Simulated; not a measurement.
# BiAs (buckled honeycomb monolayer): band gap by G0W0 on PBEsol, part 2 of 2

Wanted: the gap of BiAs (buckled honeycomb monolayer) with a many-body correction, and the time that it takes.

PBEsol, then G0W0 on it, plane waves, PAW. Known limits of the many-body steps: finite bands, screening cutoff and k mesh; no spin-orbit coupling in G0W0; screening cutoff under 40 eV in some runs; crude mesh.

So far. Step 3 (The PBEsol band structure): Over mesh and path the gap is 1.118 eV, direct, at k = Γ.

In doubt: masses and optical values from hybrid runs of this build are listed as unsure (in some of the runs), which bears on the screening that GW takes from such a start.

## (4) G0W0 on the 6×6×1 mesh

G0W0 replaces the xc potential by a self-energy built once from the orbitals of the start. Levels are corrected in the window of bands that the input names, at points of the mesh.

This step: G0W0 on PBEsol, plane waves, PAW; PAW set soft_1.

The input, input.yaml:

```yaml
crystal:
  lattice:
    - [3.9304314177, 0.0, 0.0]
    - [-1.9652157088, 3.4038534556, 0.0]
    - [0.0, 0.0, 26.3]
  atoms:
    - { symbol: As, position: [0.3333333333, 0.6666666667, 0.4706278333] }
    - { symbol: Bi, position: [0.6666666667, 0.3333333333, 0.5293721667] }
  periodic: [true, true, false]
kpoints:
  mp_grid: { grid: [6, 6, 1] }
hamiltonian:
  xc: pbesol
  pseudopotentials: { kind: paw, paw: { folder: soft_1 }, xc_functional: pbe }
scf:
  occupations: { method: fixed }
  convergence: { dr2_threshold: 1.0e-10 }
gw:
  n_empty_bands: 682
  ecut_chi: 90.0
  qp_bands: [v2, c2]
  qp_kpoints: band_edges
  screening: { model: contour_deformation }
```

Started as:

```console
> dft run input.yaml --threads 4 --pin off --max-ram 17510MiB --backend cpu --events-out ev --progress --plain --runs-dir out
```

Numbers of over 12 decimals in the logs are rounded to 6 here.

The program printed:

```text
[...]
Crystal: 2 atoms, lattice volume = 351.858 Å³
Basis set: ecut = 420 eV, 6951 PW (Γ)
Bands: 19, of which v1, the nominal top of the filled ones, is band 15 counted from 1 (14 counted from 0)
Symmetry: 6 space group operations
[...]
k-points: 7 of 36 (time reversal used)
[...]
SCF iter   1: F=—  HF=-17057.313655 eV  |F-HF|=—  |Δ(HF+E_count)|=         —  Δρ=1.10e-2  dr2=1.69e0  ethr=3.10e-3  ⟨swp⟩=7.0  Hψ=736  notcnv=0  defer=11
[...]
SCF iter  13: F=-17057.076472 eV  HF=-17057.076472 eV  |F-HF|=2.91e-11  |Δ(HF+E_count)|=  7.28e-12  Δρ=3.17e-8  dr2=2.54e-11  ethr=1.00e-12  ⟨swp⟩=3.0  Hψ=306  notcnv=0
SCF 1 converged in 13 iterations: F = -17057.076472 eV  dr2 = 2.54e-11
[...]
G₀W₀ screening: q 1/7
[... further progress lines ...]
SCF converged after 13 iterations
Free energy (F): -17057.076472 eV
[...]
Internal energy: -17057.076472 eV  (E = F + TS)
E sigma→0 (E₀):  -17057.076472 eV
Fermi energy:    -4.768903 eV
[...]
--- Band table (eV; the first three rows and the last of 7) ---
  k-point 0: bands = [... 11 lower, -12.5390, -5.4841, -4.7689, -4.7689, -3.6510, -1.4671, -1.4671, -0.7591]
  k-point 1: bands = [... 11 lower, -12.5989, -6.7059, -5.3841, -5.3180, -3.0379, -1.5827 (-1.5827°), -1.0388, -0.3208]
  k-point 2: bands = [... 11 lower, -13.1745, -8.0513, -6.0886, -5.7855, -3.5323, -1.5205, -0.7855, 0.4924]
  k-point 6: bands = [... 11 lower, -14.5921, -8.5582, -6.8719, -6.7284, -3.1696, -1.3249, -0.7135, 2.2116]
  ° read free of the cell's end (the report's vacuum.weakly_bound_levels)
--- G₀W₀: contour deformation, 7 samples at zero and on the imaginary axis and 2 off it, 36 q-points, 682 empty bands' worth ---
  eigenvalues of the whole cell's RPA ε∞ on this k-mesh (on a slab, of 1 + 4πα/V) = 1.1550, 5.9978, 5.9978; static W/v taken at q = 0 is 0.394066
  gw.qp_kpoints: band_edges: 6 of 7 stored k-points solved, in 1 pass; an edge of the gap read off the rows below is read off those points alone
    valence top: of the k-points left out ik 4 came nearest to being solved in a further pass, in band 15 (counted from 1, as in the quasiparticle table): it holds the edge there only if its correction is more favourable than any solved in that band by at least 0.635 eV; those differ by 0.100 eV
    conduction bottom: of the k-points left out ik 4 came nearest to being solved in a further pass, in band 16 (counted from 1, as in the quasiparticle table): it holds the edge there only if its correction is more favourable than any solved in that band by at least 0.893 eV; those differ by 0.106 eV
    ik  band        ε_KS         Σx   Σc(E_QP)       V_xc       Z   E_QP_lin       E_QP  E_QP is
     0    14     -4.7689   -15.6059     0.6731   -14.5656  0.6884    -5.1458    -5.1361  root
     0    15     -4.7689   -15.6059     0.6731   -14.5656  0.6884    -5.1458    -5.1361  root
     0    16     -3.6510    -9.1026    -3.0944   -12.5417  0.7116    -3.2979    -3.3063  root
     0    17     -1.4671    -9.6090    -3.8361   -13.8308  0.6638    -1.0785    -1.0816  root
     1    14     -5.3841   -13.5642     1.1467   -11.9141  0.6767    -5.9096    -5.8874  root
     1    15     -5.3180   -15.4351     0.8811   -14.1660  0.6844    -5.7175    -5.7060  root
     1    16     -3.0379    -8.7732    -3.2023   -12.2966  0.7007    -2.7093    -2.7168  root
     1    17     -1.5827    -8.1423    -3.5341   -11.9821  0.7023    -1.2690    -1.2770  root
     2    14     -6.0886   -15.4155     1.2523   -13.7436  0.6759    -6.5241    -6.5081  root
     2    15     -5.7855   -14.5631     1.1928   -12.9223  0.6719    -6.2506    -6.2335  root
     2    16     -3.5323    -7.9654    -2.9743   -11.1788  0.7040    -3.2895    -3.2933  root
     2    17     -1.5205    -7.1769    -3.7389   -11.1836  0.6782    -1.2478    -1.2528  root
     3    14     -6.4444   -14.3454     1.4903   -12.3955  0.6569    -6.9259    -6.9040  root
     3    15     -6.3932   -15.4303     1.4031   -13.5964  0.6697    -6.8393    -6.8240  root
     3    16     -3.1556    -8.3828    -3.2516   -11.9130  0.6974    -2.8715    -2.8771  root
     3    17     -2.0718    -7.1056    -3.4160   -10.7546  0.6910    -1.8310    -1.8386  root
     5    14     -7.2351   -14.8055     1.8348   -12.5343  0.6459    -7.6907    -7.6714  root
     5    15     -6.1214   -14.7721     1.3714   -12.9473  0.6665    -6.5944    -6.5748  root
     5    16     -2.6630    -7.9219    -3.2847   -11.4681  0.6893    -2.3962    -2.4015  root
     5    17     -1.7450    -7.6091    -3.6462   -11.5413  0.6828    -1.4530    -1.4590  root
     6    14     -6.8719   -14.9848     1.8127   -12.7530  0.6318    -7.3079    -7.2910  root
     6    15     -6.7284   -14.9004     1.6210   -12.8121  0.6570    -7.2153    -7.1957  root
     6    16     -3.1696    -7.4370    -3.1594   -10.8483  0.6980    -2.9133    -2.9177  root
     6    17     -1.3249    -7.3815    -3.8773   -11.5136  0.6522    -1.0645    -1.0702  root
```

Wall time 3.6 min (4 threads of Intel Xeon 6975P-C (Granite Rapids), shared host); peak memory 8.3 GiB.

Numbers from this step:

- bands summed: 697
- plane waves in the screening matrix: 611
- q-points in the mesh: 36
- G0W0 gap over the corrected points: 1.830 eV
- k of the valence top: 0, 0, 0
- k of the conduction bottom: 0, 0, 0
- starting gap on the mesh: 1.118 eV
- Z at the valence top: 0.6884
- Z at the conduction bottom: 0.7116
- least direct G0W0 gap over the corrected points: 1.830 eV

Over 6 of 7 irreducible mesh points the G0W0 gap is 1.830 eV, direct, at k = Γ. The PBEsol gap of this run on the mesh is 1.118 eV. The two states that bound the G0W0 gap lie that far apart at the start, so the correction of the gap is 1.830 − 1.118 = +0.712 eV.

Labels follow the order of the start: v1 is the top filled band, c1 the lowest empty one; levels that stay degenerate share a row, the window can cut a multiplet, doubted levels are not marked in this list, bands outside the window were not corrected, and the list may be a part of the corrected levels. Levels before and after the correction, in eV, zero at the valence-band top of each column:

```csv
,conduction bottom,valence top
Kohn-Sham,1.12,0.00
G0W0,1.83,0.00
```

```csv
,level,occupation,energy (eV)
Kohn-Sham,Γ v2-v1,2,0.000
Kohn-Sham,Γ c1,0,1.118
Kohn-Sham,Γ c2,0,3.302
G0W0,Γ v2-v1,2,0.000
G0W0,Γ c1,0,1.830
G0W0,Γ c2,0,4.055
```

The parts of the quasiparticle energy for the two states that bound the G0W0 gap, in eV on the run's own scale (QP = start + Σx + Σc − Vxc, with Σc at the quasiparticle energy):

```csv
edge,k,band,start,Σx,Σc,Vxc,Z,QP
valence top,Γ,14,−4.769,−15.606,0.673,−14.566,0.688,−5.136
conduction bottom,Γ,16,−3.651,−9.103,−3.094,−12.542,0.712,−3.306
```

## (5) Spin-orbit coupling

This run has two-component orbitals with spin-orbit coupling.

This step: DFT, PBEsol with spin-orbit coupling, plane waves, PAW; PAW set soft_1.

The input, input.yaml:

```yaml
crystal:
  lattice:
    - [3.9304314177, 0.0, 0.0]
    - [-1.9652157088, 3.4038534556, 0.0]
    - [0.0, 0.0, 26.3]
  atoms:
    - { symbol: As, position: [0.3333333333, 0.6666666667, 0.4706278333] }
    - { symbol: Bi, position: [0.6666666667, 0.3333333333, 0.5293721667] }
  periodic: [true, true, false]
kpoints:
  mp_grid: { grid: [6, 6, 1] }
  band_path:
    path:
      - [0, 0, 0]
      - [0.5, 0, 0]
      - [0.3333333333333, 0.3333333333333, 0]
      - [0, 0, 0]
    npoints: 10
hamiltonian:
  xc: pbesol
  pseudopotentials: { kind: paw_fr, paw: { folder: soft_1 }, xc_functional: pbe }
scf:
  occupations: { method: fermi_dirac, width: 0.02 }
  n_extra_bands: 8
magnetization:
  noncollinear: true
  spin_orbit: true
output:
  eigenvalues: true
  forces: true
  stress: true
  write_density: true
  write_potential: true
  elf: true
  volumetric_format: npy
```

The program printed:

```text
[...]
non-collinear run that drives no moment, with spin-orbit: no starting moment large enough to seed its density (crystal.atoms[].spin), no starting occupations that ask for one, no magnetisation constraint and no magnetic field, so the semilocal B_xc is pinned to zero
Crystal: 2 atoms, lattice volume = 351.858 Å³
Basis set: ecut = 420 eV, 6951 PW (Γ), exchange–correlation on 54×54×360 points (8 copies of the dense FFT grid, shifted against one another)
Bands: 38, of which v1, the nominal top of the filled ones, is band 30 counted from 1 (29 counted from 0)
Symmetry: 6 space group operations + 6 with time reversal
[...]
k-points: 7 of 36 (time reversal used)
Projection manifold: j_resolved (fully-relativistic pseudo-atomic orbitals)
[...]
SCF iter   1: F=—  HF=-17098.275941 eV  |F-HF|=—  |Δ(HF+E_count)|=         —  Δρ=9.99e-3  dr2=1.17e0  dr2_m=0.00e0 (ungated)  ethr=3.10e-3  |M|=0.00e0 ∫|m|=0.00e0 μB  |m|>n=0.0e0 m-floor=0.0e0 τ_xc=0.0e0  β_m=0.30  ⟨swp⟩=17.9  Hψ=2134  notcnv=0
[...]
SCF iter   9: F=-17098.089151 eV  HF=-17098.089151 eV  |F-HF|=3.50e-9  |Δ(HF+E_count)|=   8.58e-8  Δρ=1.32e-6  dr2=8.34e-9  dr2_m=0.00e0 (ungated)  ethr=3.33e-10  |M|=0.00e0 ∫|m|=0.00e0 μB  |m|>n=0.0e0 m-floor=0.0e0 τ_xc=0.0e0  ⟨swp⟩=29.0  Hψ=2805  notcnv=0
SCF 1 converged in 9 iterations: F = -17098.089151 eV  dr2 = 8.34e-9
[...]
SCF converged after 9 iterations
Magnetization: |M| = 0.0000 μB,  M = (+0.0000, +0.0000, +0.0000) μB
Absolute magnetization: 0.0000 μB (∫|m|)
  site 0: m = (+0.0000, +0.0000, +0.0000) μB, |m| = 0.0000 μB  (R = 1.13 Å)
  site 1: m = (+0.0000, +0.0000, +0.0000) μB, |m| = 0.0000 μB  (R = 1.13 Å)
Free energy (F): -17098.089151 eV
[...]
Internal energy: -17098.089151 eV  (E = F + TS)
E sigma→0 (E₀):  -17098.089151 eV
Fermi energy:    -4.078906 eV
[...]
--- Forces (eV/Å), atoms counted from 1 ---
  atom   1  As     0.00000000    -0.00000000    -0.04940461
  atom   2  Bi     0.00000000     0.00000000     0.04941144
  max |Σ_I F_I| component: 6.83e-6 eV/Å
--- 2D stress c σ (N/m, compression-positive) ---
        0.192644      -0.000000       0.000000
       -0.000000       0.192644       0.000000
        0.000000       0.000000       0.000000
  P = ½ c Tr σ = 0.1926 N/m
--- Band table (eV; the first three rows and the last of 7) ---
  k-point 0: bands = [... 26 lower, -4.8708, -4.8708, -4.4489, -4.4489, -3.6906, -3.6906, -2.0240 (-2.0240°), -2.0240 (-2.0240°), ... 4 higher]
  k-point 1: bands = [... 26 lower, -5.8709, -5.4824, -5.0395, -5.0348, -3.1691, -3.0201, -2.0215 (-2.0215°), -1.4025 (-1.4025°), ... 4 higher]
  k-point 2: bands = [... 26 lower, -6.5514, -6.1538, -5.6040, -5.5177, -3.6767, -3.3538, -1.8430, -1.3105, ... 4 higher]
  k-point 6: bands = [... 26 lower, -7.4437, -6.6251, -6.6177, -6.5537, -3.3610, -2.9483, -1.6797, -1.0578, ... 4 higher]
  ° read free of the cell's end (the report's vacuum.weakly_bound_levels)
```

It took 10 s on 4 threads; peak memory 1.4 GiB; 39 s of CPU time.

This step gave:

```yaml
filled_bands: 30
gap: 0.7480 eV
valence_top_at: Γ
conduction_bottom_at: k = (0.300, 0.000, 0.000)
least_direct_gap: 0.7584 eV
cell_height: 26.3 Å
thickness_between_outer_atoms: 1.545 Å
ionisation_potential_top_face: 3.983 eV
electron_affinity_top_face: 3.235 eV
```

Over mesh and path the gap is 0.748 eV, from k = Γ to k = (0.300, 0.000, 0.000). The least direct gap found is 0.758 eV, at k = Γ. On the 6×6×1 mesh alone the same run gives 0.758 eV, so that mesh misses an edge of PBEsol+SOC: 0.758 − 0.748 = +0.010 eV. PBEsol+SOC against PBEsol: 0.748 − 1.118 = −0.370 eV. Mesh, set of files and cutoff are the same, but the conduction bottom lies at another k point, so this need not be the shift of one pair of states.

## (6) The runs together

Each gap is the least one over the points named; times are wall times on shared hosts, not benchmarks. A G0W0 time includes the run's own self-consistent start. Rows marked * are further runs, not shown as steps, whose inputs differ from the G0W0 step on the same start in the columns given; solver thresholds can differ too.

```csv
level,mesh,"files, cutoff","bands summed, screening",points,gap (eV),valence top,conduction bottom,least direct gap (eV),time
PBEsol,6×6×1,"soft_1 PAW, 420 eV",-,mesh and path,1.118,Γ,Γ,1.118,2.1 s
PBEsol+SOC,6×6×1,"soft_1 PAW, 420 eV",-,mesh and path,0.748,Γ,"(0.300, 0.000, 0.000)",0.758,10 s
G0W0@PBEsol*,6×6×1,"soft_1 PAW, 420 eV","127, 27 eV",6 of 7 irreducible mesh points,1.569,Γ,"(0.000, 0.333, 0.000)",1.604,11 s
G0W0@PBEsol*,6×6×1,"soft_1 PAW, 420 eV","332, 54 eV",6 of 7 irreducible mesh points,1.739,Γ,"(0.000, 0.333, 0.000)",1.755,46 s
G0W0@PBEsol,6×6×1,"soft_1 PAW, 420 eV","697, 90 eV",6 of 7 irreducible mesh points,1.830,Γ,Γ,1.830,3.6 min
G0W0@PBEsol*,6×6×1,"soft_1 PAW, 420 eV","1268, 135 eV",6 of 7 irreducible mesh points,1.835,Γ,Γ,1.835,16 min
G0W0@PBEsol*,3×3×1,"soft_1 PAW, 420 eV","332, 54 eV",2 of 3 irreducible mesh points,1.333,Γ,"(0.000, 0.333, 0.000)",1.369,12 s
```

## (7) Outcome

```json
{
 "PBEsol gap over mesh and path": "1.118 eV, direct, at k = Γ",
 "G0W0@PBEsol gap over 6 of 7 irreducible mesh points": "1.830 eV, direct, at k = Γ",
 "PBEsol+SOC gap over mesh and path": "0.748 eV",
 "GW settings": "6×6×1 mesh, 682 empty bands, screening to 90 eV, PAW set soft_1 files",
 "known limits": "finite bands, screening cutoff and k mesh; no spin-orbit coupling in G0W0; screening cutoff under 40 eV in some runs; crude mesh"
}
```

**Reading.** Over 6 of 7 irreducible mesh points the G0W0 gap is 1.830 eV, direct, at k = Γ. The PBEsol gap of this run on the mesh is 1.118 eV. The two states that bound the G0W0 gap lie that far apart at the start, so the correction of the gap is 1.830 − 1.118 = +0.712 eV. The valence state moves by −5.136 − (−4.769) = −0.367 eV and the conduction state by −3.306 − (−3.651) = +0.345 eV, on the run's own scale; how far single levels stand from their limit in bands is not shown. Both edges that PBEsol shows over mesh and path lie at k points where levels were corrected. Levels at other points were not corrected, so a lower G0W0 gap elsewhere in the zone is not ruled out. From 127 bands and 27 eV to 1268 bands and 135 eV the gap moves by 1.835 − 1.569 = +0.266 eV (rung by rung 1.569, 1.739, 1.830, 1.835 eV); bands and screening cutoff rise together, so their parts are not told apart. The states that bound the gap change along the series, so no limit is drawn and it is not known. With the 3×3×1 mesh in place of the 6×6×1 mesh and all else as in the G0W0@PBEsol row with 332 bands, the gap differs by 1.333 − 1.739 = −0.406 eV, and that of the start by 1.050 − 1.118 = −0.068 eV. G0W0 on other starts in this series, not shown as steps and not all at these settings: 2.167 eV on HSE06 (6×6×1, soft_1 PAW, 332 bands, 54 eV). PBEsol+SOC against PBEsol: 0.748 − 1.118 = −0.370 eV. Mesh, set of files and cutoff are the same, but the conduction bottom lies at another k point, so this need not be the shift of one pair of states. What spin-orbit coupling does to the G0W0 levels was not computed, so no sum with the G0W0 gap is formed. The G0W0 runs are scalar-relativistic. G0W0 is shown with one set of atomic data (soft_1 PAW), so the error from the files is not known here. A screening cutoff under 40 eV is crude: G0W0@PBEsol with 127 bands at 27 eV. The 3×3×1 mesh is crude for this cell: the images of its supercell lie only 12 Å apart.

[Paths, hosts, dates, memory and timing lines, banners, echoed tables and standing remarks are left out of the program output.]

[Logs are printed without paths, hosts, clocks, repeated set-up lines and the standing remarks that a program may print on its own settings, such as how far it seeks lower states.]

[Runs of the session that timed out or met a known fault of the program may be left out.]

[Cells called generated may have been cut or substituted from an entry of the Crystallography Open Database or the Materials Project.]

[Hosts, paths, dates, database ids (printed as entryN), source tags and the programs' standing remarks are cut or masked in the printed files.]
